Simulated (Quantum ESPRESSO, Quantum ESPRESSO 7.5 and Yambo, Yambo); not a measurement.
## CaCl2 (1T monolayer): a self-consistent loop beyond G0W0, cycle by cycle

How far does self-consistency move the gap of CaCl2 (1T monolayer)?

Main program and level: Quantum ESPRESSO 7.5 and Yambo 5.3.0; PBE and many-body steps on it, plane waves.

This is a report of a sequence of runs, with most program output left out.

## Step 1: The starting structure

The cell holds 3 atoms: 1 Ca and 2 Cl. Its edges and angles: a = 4.131 Å, b = 4.131 Å, c = 15.000 Å, α = 90.0°, β = 90.0°, γ = 120.0°. Vacuum lies along c.

The structure was relaxed with PBE. The runs that relaxed it are not among those shown.

## Step 2: Empty states on the mesh, 6×6×1 mesh, 74 bands

This step: Quantum ESPRESSO 7.5; DFT, PBE, plane waves, norm-conserving pseudopotentials.

The sums over transitions need many empty states on a uniform mesh; this step solves for them.

File pw.in:

```
&control
  calculation = 'nscf'
  prefix = 'x'
  outdir = 'o'
  pseudo_dir = 'pseudo'
/
&system
  ibrav = 0
  nat = 3
  ntyp = 2
  ecutwfc = 56.0
  nbnd = 74
  force_symmorphic = .true.
/
&electrons
  conv_thr = 1e-9
  electron_maxstep = 80
  diago_full_acc = .true.
  diago_thr_init = 5e-6
/
ATOMIC_SPECIES
  Ca 40.078 Ca.upf
  Cl 35.45 Cl.upf
CELL_PARAMETERS angstrom
  4.1305021498 0.0000000000 0.0000000000
  -2.0652510750 3.5771197921 0.0000000000
  0.0000000000 0.0000000000 15.0000000000
ATOMIC_POSITIONS crystal
  Ca 0.0000000000 0.0000000000 0.5000000000
  Cl 0.3333333333 0.6666666667 0.5932860480
  Cl 0.6666666667 0.3333333333 0.4067139520
K_POINTS automatic
  6 6 1 0 0 0
```

Launch:

```console
$ OMP_NUM_THREADS=1 mpirun -n 4 pw.x -nk 4 -in pw.in > pw.out
```

Wall time 17 s (4 MPI ranks of Arm Neoverse V2, shared host); peak memory 0.57 GiB.

Numbers from this step:

```
gap                                                           : 5.811 eV
k of the valence top                                          : 0, 0.1667, 0
k of the conduction bottom                                    : 0, -0.5, 0
least direct gap                                              : 6.030 eV
k points computed                                             : 7
lowest point of the top converged band, above the valence top : 26.18 eV
```

On this mesh the gap is 5.811 eV.

The density comes from a self-consistent run that is not shown.

## Step 3: Conversion and set-up

This step: Yambo 5.3.0; conversion and set-up on PBE, plane waves, norm-conserving pseudopotentials.

The states are converted to the many-body program's format and the q mesh is built.

Launch:

```console
$ (cd o/x.save; p2y > p2y.log; mv SAVE ../..); yambo > setup.log
```

## Step 4: G0W0

G0W0 replaces the xc potential by the self-energy, built once from these orbitals. Only a window of levels is corrected, while the sums run over the empty bands that the input names.

This step: G0W0 on PBE, plane waves, norm-conserving pseudopotentials.

File gw1.in:

```
HF_and_locXC
gw0
dyson
ppa
em1d
rim_cut
rim_w
RandQpts= 3000000
RandGvec= 100 RL
CUTGeo= "slab z"
RandGvecW= 9 RL
EXXRLvcs= 56 Ry
VXCRLvcs= 224 Ry
Chimod= "HARTREE"
% BndsRnXp
 1 | 74 |
%
NGsBlkXp= 5.5 Ry
% LongDrXp
 1 | 1 | 0 |
%
% GbndRnge
 1 | 74 |
%
DysSolver= "n"
ExtendOut
PPAPntXp= 27.21138 eV
% QPkrange
 1 | 7 | 7 | 17 |
%
```

Launch:

```console
$ OMP_NUM_THREADS=1 mpirun -n 4 yambo -F gw1.in -J gw1 -C gw1 > gw1.log
```

This step gave:

- G0W0 gap on the mesh: 9.547 eV
- starting gap on the mesh: 5.811 eV
- k of the valence top: 0, 0.1667, 0
- k of the conduction bottom: 0, 0, 0
- least direct G0W0 gap on the computed points: 9.642 eV
- Z at the valence top: 0.8297
- Z at the conduction bottom: 0.8884

The gap on the mesh goes from 5.81 eV to 9.55 eV, a correction of +3.74 eV.

## Step 5: evGW0, cycle 1

This step: evGW0 on PBE, plane waves, norm-conserving pseudopotentials.

gw2.in, as its differences from gw1.in of step 4:

```diff
@@ -30 +30,2 @@
 %
+GfnQPdb= "E < ./gw1/ndb.QP"
```

Launch:

```console
$ OMP_NUM_THREADS=1 mpirun -n 4 yambo -F gw2.in -J gw2,gw1_W -C gw2 > gw2.log
```

Numbers from this step:

```yaml
quasiparticle_gap_on_the_mesh: 9.929 eV
gap_of_the_density_functional_on_the_mesh: 5.811 eV
k_of_the_valence_top: 0, 0.1667, 0
k_of_the_conduction_bottom: 0, 0, 0
least_direct_quasiparticle_gap_on_the_computed_points: 10.02 eV
z_at_the_valence_top: 0.8397
z_at_the_conduction_bottom: 0.9235
```

Against G0W0 in Yambo (6×6×1 mesh, 74 bands, screening to 74.8 eV, Godby-Needs plasmon pole), the gap moves by +0.382 eV.

The program's own table gives 10.194 eV, which is too large where the input levels are shifted: this version takes Σc at the unshifted level E₀, yet steps from the shifted one. The value above is the Newton step from E₀, E₀ + Z(Σc + Σx − Vxc), rebuilt from the printed columns.

## Step 6: evGW0, cycle 2

The corrected levels of the last cycle go back in.

gw3.in, as its differences from gw2.in of step 5:

```diff
@@ -30,2 +30,2 @@
 %
-GfnQPdb= "E < ./gw1/ndb.QP"
+GfnQPdb= "E < ./gw2_fix/ndb.QP"
```

Launch:

```console
$ OMP_NUM_THREADS=1 mpirun -n 4 yambo -F gw3.in -J gw3,gw1_W -C gw3 > gw3.log
```

Numbers from this step:

- quasiparticle gap on the mesh: 9.965 eV
- gap of the density functional on the mesh: 5.811 eV
- k of the valence top: 0, 0.1667, 0
- k of the conduction bottom: 0, 0, 0
- least direct quasiparticle gap on the computed points: 10.06 eV

Against the cycle before, the gap moves by +0.037 eV.

The program's own table gives 10.248 eV, which is too large where the input levels are shifted: this version takes Σc at the unshifted level E₀, yet steps from the shifted one. The value above is the Newton step from E₀, E₀ + Z(Σc + Σx − Vxc), rebuilt from the printed columns.

## Step 7: evGW0, cycle 3

gw4.in, as its differences from gw3.in of step 6:

```diff
@@ -30,2 +30,2 @@
 %
-GfnQPdb= "E < ./gw2_fix/ndb.QP"
+GfnQPdb= "E < ./gw3_fix/ndb.QP"
```

Launch:

```console
$ OMP_NUM_THREADS=1 mpirun -n 4 yambo -F gw4.in -J gw4,gw1_W -C gw4 > gw4.log
```

This step gave:

| Quantity | Value |
| --- | --- |
| quasiparticle gap on the mesh | 9.969 eV |
| gap of the density functional on the mesh | 5.811 eV |
| k of the valence top | 0, 0.1667, 0 |
| k of the conduction bottom | 0, 0, 0 |
| least direct quasiparticle gap on the computed points | 10.06 eV |

Against the cycle before, the gap moves by +0.004 eV.

The program's own table gives 10.253 eV, which is too large where the input levels are shifted: this version takes Σc at the unshifted level E₀, yet steps from the shifted one. The value above is the Newton step from E₀, E₀ + Z(Σc + Σx − Vxc), rebuilt from the printed columns.

## Step 8: evGW, cycle 1

This step: evGW on PBE, plane waves, norm-conserving pseudopotentials.

gw5.in, as its differences from gw4.in of step 7:

```diff
@@ -30,2 +30,3 @@
 %
-GfnQPdb= "E < ./gw3_fix/ndb.QP"
+GfnQPdb= "E < ./gw1/ndb.QP"
+XfnQPdb= "E < ./gw1/ndb.QP"
```

Launch:

```console
$ OMP_NUM_THREADS=1 mpirun -n 4 yambo -F gw5.in -J gw5 -C gw5 > gw5.log
```

Numbers from this step:

```yaml
quasiparticle_gap_on_the_mesh: 10.85 eV
gap_of_the_density_functional_on_the_mesh: 5.811 eV
k_of_the_valence_top: 0, 0.1667, 0
k_of_the_conduction_bottom: 0, 0, 0
least_direct_quasiparticle_gap_on_the_computed_points: 10.93 eV
```

Against G0W0 in Yambo (6×6×1 mesh, 74 bands, screening to 74.8 eV, Godby-Needs plasmon pole), the gap moves by +1.301 eV.

The program's own table gives 11.032 eV, which is too large where the input levels are shifted: this version takes Σc at the unshifted level E₀, yet steps from the shifted one. The value above is the Newton step from E₀, E₀ + Z(Σc + Σx − Vxc), rebuilt from the printed columns.

## Step 9: evGW, cycle 2

gw6.in, as its differences from gw5.in of step 8:

```diff
@@ -30,3 +30,3 @@
 %
-GfnQPdb= "E < ./gw1/ndb.QP"
-XfnQPdb= "E < ./gw1/ndb.QP"
+GfnQPdb= "E < ./gw5_fix/ndb.QP"
+XfnQPdb= "E < ./gw5_fix/ndb.QP"
```

Launch:

```console
$ OMP_NUM_THREADS=1 mpirun -n 4 yambo -F gw6.in -J gw6 -C gw6 > gw6.log
```

Numbers from this step:

- quasiparticle gap on the mesh: 11.12 eV
- gap of the density functional on the mesh: 5.811 eV
- k of the valence top: 0, 0.1667, 0
- k of the conduction bottom: 0, 0, 0
- least direct quasiparticle gap on the computed points: 11.21 eV

Against the cycle before, the gap moves by +0.276 eV.

The program's own table gives 11.335 eV, which is too large where the input levels are shifted: this version takes Σc at the unshifted level E₀, yet steps from the shifted one. The value above is the Newton step from E₀, E₀ + Z(Σc + Σx − Vxc), rebuilt from the printed columns.

## Step 10: evGW, cycle 3

gw7.in, as its differences from gw6.in of step 9:

```diff
@@ -30,3 +30,3 @@
 %
-GfnQPdb= "E < ./gw5_fix/ndb.QP"
-XfnQPdb= "E < ./gw5_fix/ndb.QP"
+GfnQPdb= "E < ./gw6_fix/ndb.QP"
+XfnQPdb= "E < ./gw6_fix/ndb.QP"
```

Launch:

```console
$ OMP_NUM_THREADS=1 mpirun -n 4 yambo -F gw7.in -J gw7 -C gw7 > gw7.log
```

Numbers from this step:

```
quasiparticle gap on the mesh                         : 11.17 eV
gap of the density functional on the mesh             : 5.811 eV
k of the valence top                                  : 0, 0.1667, 0
k of the conduction bottom                            : 0, 0, 0
least direct quasiparticle gap on the computed points : 11.26 eV
```

Against the cycle before, the gap moves by +0.049 eV.

The program's own table gives 11.389 eV, which is too large where the input levels are shifted: this version takes Σc at the unshifted level E₀, yet steps from the shifted one. The value above is the Newton step from E₀, E₀ + Z(Σc + Σx − Vxc), rebuilt from the printed columns.

## Step 11: evGW, cycle 4

gw8.in, as its differences from gw7.in of step 10:

```diff
@@ -30,3 +30,3 @@
 %
-GfnQPdb= "E < ./gw6_fix/ndb.QP"
-XfnQPdb= "E < ./gw6_fix/ndb.QP"
+GfnQPdb= "E < ./gw7_fix/ndb.QP"
+XfnQPdb= "E < ./gw7_fix/ndb.QP"
```

Launch:

```console
$ OMP_NUM_THREADS=1 mpirun -n 4 yambo -F gw8.in -J gw8 -C gw8 > gw8.log
```

This step gave:

```
quasiparticle gap on the mesh                         : 11.18 eV
gap of the density functional on the mesh             : 5.811 eV
k of the valence top                                  : 0, 0.1667, 0
k of the conduction bottom                            : 0, 0, 0
least direct quasiparticle gap on the computed points : 11.26 eV
```

Against the cycle before, the gap moves by +0.008 eV.

The program's own table gives 11.398 eV, which is too large where the input levels are shifted: this version takes Σc at the unshifted level E₀, yet steps from the shifted one. The value above is the Newton step from E₀, E₀ + Z(Σc + Σx − Vxc), rebuilt from the printed columns.

## Step 12: The runs together

| run | mesh | bands | screening cutoff (eV) | DFT gap (eV) | gap on the mesh (eV) | direct (eV) |
| --- | --- | --- | --- | --- | --- | --- |
| G0W0 | 6×6×1 | 74 | 74.8 | 5.811 | 9.547 | 9.642 |
| evGW0, cycle 1 | 6×6×1 | 74 | 74.8 | 5.811 | 9.929 | 10.019 |
| evGW0, cycle 2 | 6×6×1 | 74 | 74.8 | 5.811 | 9.965 | 10.055 |
| evGW0, cycle 3 | 6×6×1 | 74 | 74.8 | 5.811 | 9.969 | 10.059 |
| evGW, cycle 1 | 6×6×1 | 74 | 74.8 | 5.811 | 10.847 | 10.932 |
| evGW, cycle 2 | 6×6×1 | 74 | 74.8 | 5.811 | 11.124 | 11.207 |
| evGW, cycle 3 | 6×6×1 | 74 | 74.8 | 5.811 | 11.173 | 11.256 |
| evGW, cycle 4 | 6×6×1 | 74 | 74.8 | 5.811 | 11.181 | 11.264 |

## Step 13: Outcome

```yaml
g0w0: 9.547 eV
evgw0_cycle_1: 9.929 eV
evgw0_cycle_2: 9.965 eV
evgw0_cycle_3: 9.969 eV
evgw_cycle_1: 10.847 eV
evgw_cycle_2: 11.124 eV
evgw_cycle_3: 11.173 eV
evgw_cycle_4: 11.181 eV
known_limits: not at the basis limit
```

**Reading.** evGW0 ends at 9.97 eV, +0.42 eV from G0W0, after 3 cycles; the last moved the gap by 0.004 eV. evGW ends at 11.18 eV, +1.63 eV from G0W0, after 4 cycles; the last moved the gap by 0.008 eV. Bands and cutoff are finite, so the gap is not at the basis limit. The miss can reach some tenths of an eV and take either sign; the mesh is an error of its own.

[Paths, hosts, dates, memory and timing lines, banners, echoed tables and standing remarks are left out of the program output.]

[Logs are printed without paths, hosts, clocks, repeated set-up lines and the standing remarks that a program may print on its own settings, such as how far it seeks lower states.]

[Runs of the session that timed out or met a known fault of the program may be left out.]

[Hosts, paths, dates, database ids (printed as entryN), source tags and the programs' standing remarks are cut or masked in the printed files.]
